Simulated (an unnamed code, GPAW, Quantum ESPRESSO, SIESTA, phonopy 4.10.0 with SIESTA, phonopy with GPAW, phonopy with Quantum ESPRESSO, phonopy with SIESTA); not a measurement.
# Si3Ru (Pm-3m): frozen phonons in the unit cell, part 3 of 3

Is this structure of Si3Ru (Pm-3m) stable at the zone centre, and do the programs agree?

Quantum ESPRESSO 7.5; DFT LDA, scalar-relativistic, plane waves, JTH PAW pseudopotentials (first level; the others are named where they enter).

So far, highest optical zone-centre mode (no LO-TO term) (cm⁻¹): step 5 (from forces to phonons, Quantum ESPRESSO LDA (own cell)) 292; step 8 (force constants by phonopy, GPAW LDA (own cell)) 293.

The structure was built from a prototype and need not be the compound's stable phase.

## 11. From forces to phonons, SIESTA PBEsol DZP (continued)

Level of this step: DFT PBEsol, numerical atomic orbitals (DZP), PseudoDojo norm-conserving pseudopotentials converted to PSML (phonopy 4.10.0 with SIESTA).

No LO-TO term; unit eigenvectors of the mass-weighted matrix. The modes at Γ (shares of kinetic energy by element, %) (negative means imaginary):

```
mode  frequency (cm⁻¹)  symmetry  Ru %  Si %
   1            -116.7       T1u    40    60
   2            -116.7       T1u    40    60
   3            -116.7       T1u    40    60
   4               0.0       T1u    55    45
   5               0.0       T1u    55    45
   6               0.0       T1u    55    45
   7             181.4       T2u     0   100
   8             181.4       T2u     0   100
   9             181.4       T2u     0   100
  10             330.9       T1u     5    95
  11             330.9       T1u     5    95
  12             330.9       T1u     5    95
```

Displacements in mode 1 (-116.7 cm⁻¹), the largest set to 1:
```
Ru1  0.00 -0.13 -0.49
Si2  0.00  0.10  0.39
Si3  0.00  0.26  0.39
Si4  0.00  0.10  1.00
```

Displacements in mode 8 (181.4 cm⁻¹), the largest set to 1:
```
Ru1  0.00  0.00  0.00
Si2  0.00  0.65  0.80
Si3  1.00  0.00 -0.80
Si4 -1.00 -0.65  0.00
```

The highest optical mode goes from 292 cm⁻¹ in the first level to 331 cm⁻¹ in the same cell, which was relaxed with LDA and not with PBEsol.

## 12. Side by side: Quantum ESPRESSO LDA JTH PAW 40 (own cell) and SIESTA PBEsol DZP

Worked out from the results:

- root-mean-square difference: 36.47 cm⁻¹
- largest difference: 41.89 cm⁻¹

Optical modes, paired by symmetry label. Frequencies side by side, by row:

```
q (reciprocal lattice)  mode  Quantum ESPRESSO LDA JTH PAW 40 (own cell) (cm⁻¹)  SIESTA PBEsol DZP (cm⁻¹)
                 0 0 0     1                                             -143.2                    -116.7
                 0 0 0     2                                             -143.2                    -116.7
                 0 0 0     3                                             -143.2                    -116.7
                 0 0 0     7                                              139.5                     181.4
                 0 0 0     8                                              139.5                     181.4
                 0 0 0     9                                              139.5                     181.4
                 0 0 0    10                                              291.7                     330.9
                 0 0 0    11                                              291.7                     330.9
                 0 0 0    12                                              291.7                     330.9
```

The largest difference on the solved modes is 41.9 cm⁻¹, 14 % of the first level's highest frequency, on a mode that goes from 140 to 181 cm⁻¹.

## 13. Displaced cells, GPAW LDA szp(dzp)

Atomic orbitals (szp(dzp)) on a grid make a smaller and less complete basis than plane waves.

This step: DFT LDA, scalar-relativistic, numerical atomic orbitals (szp(dzp)), GPAW PAW setups (GPAW 26.7.0).

The input, forces.py:

```python
import os
import numpy as np
from ase.io import read, write
from gpaw import GPAW, FermiDirac
from glob import glob
from ase.parallel import parprint, world

def calculator(label):
    return GPAW(mode='lcao', basis='szp(dzp)', h=0.14, xc='LDA', kpts={'size': (12, 12, 12), 'gamma': True},
                occupations=FermiDirac(0.1), convergence={'density': 1e-7}, maxiter=200, txt=label + '.txt')

forces = []
for name in sorted(glob('POSCAR-*')):
    atoms = read(name, format='vasp')
    atoms.calc = calculator(name.replace('POSCAR', 'disp'))
    forces.append(atoms.get_forces())
    parprint(name, 'energy', round(atoms.get_potential_energy(), 6), 'eV  largest force', round(float(abs(forces[-1]).max()), 5), 'eV/A', flush=True)
if world.rank == 0:
    np.save('forces.npy', np.array(forces))
```

The input, POSCAR:

```
Ru Si
 1.0000000000000000
     3.7274740999999976    0.0000000000000000    0.0000000000000000
     0.0000000000000000    3.7274740999999976    0.0000000000000000
     0.0000000000000000    0.0000000000000000    3.7274740999999976
 Ru  Si 
   1   3
Direct
  0.0000000000000000  0.0000000000000000  0.0000000000000000
  0.0000000000000000  0.5000000000000000  0.5000000000000000
  0.5000000000000000  0.0000000000000000  0.5000000000000000
  0.5000000000000000  0.5000000000000000  0.0000000000000000
```

The input, displace.py:

```python
import phonopy
from phonopy.interface.calculator import read_crystal_structure, write_supercells_with_displacements

cell, info = read_crystal_structure('POSCAR', interface_mode='vasp')
ph = phonopy.Phonopy(cell, supercell_matrix=[1, 1, 1], primitive_matrix='P')
ph.generate_displacements(distance=0.02)
write_supercells_with_displacements('vasp', ph.supercell, ph.supercells_with_displacements)
ph.save('phonopy_disp.yaml')
print(len(ph.supercells_with_displacements), 'displaced supercells of', len(ph.supercell), 'atoms')
```

On the command line:

```bash
> python displace.py
> mpirun -n 2 gpaw python forces.py
```

The program printed:

```text

```

The run was cut off at its time limit.

The time allotted to this level ran out, so this level gives no phonons.

## 14. All levels side by side

Results are set side by side.

Optical modes at the zone centre, no LO-TO term. Levels:

```
                                     level  volume (Å³/atom)  highest (cm⁻¹)  median (cm⁻¹)  lowest optical (cm⁻¹)  imaginary modes
Quantum ESPRESSO LDA JTH PAW 40 (own cell)             12.95           291.7          139.5                 -143.2                3
                   GPAW LDA 600 (own cell)                13           292.5          136.3                 -143.6                3
                         SIESTA PBEsol DZP             12.95           330.9          181.4                 -116.7                3
```

The highest mode spans 291.7 to 330.9 cm⁻¹ over the rows.

## 15. Outcome

```json
{
  "space group after relaxation": "Pm-3m",
  "highest and lowest optical mode, Quantum ESPRESSO LDA JTH PAW 40 (own cell)": "292 and -143 cm⁻¹",
  "highest and lowest optical mode, GPAW LDA 600 (own cell)": "292 and -144 cm⁻¹",
  "highest and lowest optical mode, SIESTA PBEsol DZP": "331 and -117 cm⁻¹",
  "highest optical zone-centre mode (no LO-TO term) (first level)": "291.7 cm⁻¹"
}
```

What this shows: With Quantum ESPRESSO LDA the optical modes of Si3Ru at the zone centre run from 143i to 292 cm⁻¹, so the structure is a saddle point at this level. In the first level's cell, SIESTA PBEsol DZP misses Quantum ESPRESSO LDA JTH PAW 40 by 13 % of its highest frequency (root mean square). Each in its own relaxed cell, GPAW LDA 600 misses Quantum ESPRESSO LDA JTH PAW 40 by 0.66 % of its highest frequency (root mean square). GPAW LDA 600 (own cell) and SIESTA PBEsol DZP stand 13 % apart by the same measure. Imaginary modes count as negative numbers here; near zero a small change of the force constants moves a frequency far, so these shares overstate differences in soft modes and another measure could rank the levels otherwise. No phonons were obtained from GPAW LDA szp(dzp). Every level has imaginary modes at the zone centre, so this structure is a saddle point. These are harmonic frequencies at zero temperature: anharmonic shifts and linewidths and thermal expansion are left out. In a metal the frequencies hang on the k mesh and the smearing, most of all near Kohn anomalies. The unnamed code's run uses PAW files made for PBE under another functional. The structure is a hypothetical one, built on a prototype. The electrons are smeared by 0.1 eV in the forces, which acts like an electron temperature; in a metal or semimetal, modes can move by several per cent with it and with the k mesh.

[Host names and launcher messages were left out of these logs when they were recorded.]

[Logs are printed without paths, hosts, clocks, repeated set-up lines and the standing remarks that a program may print on its own settings, such as how far it seeks lower states.]

[Hosts, paths, dates, database ids (printed as entryN), source tags and the programs' standing remarks are cut or masked in the printed files.]
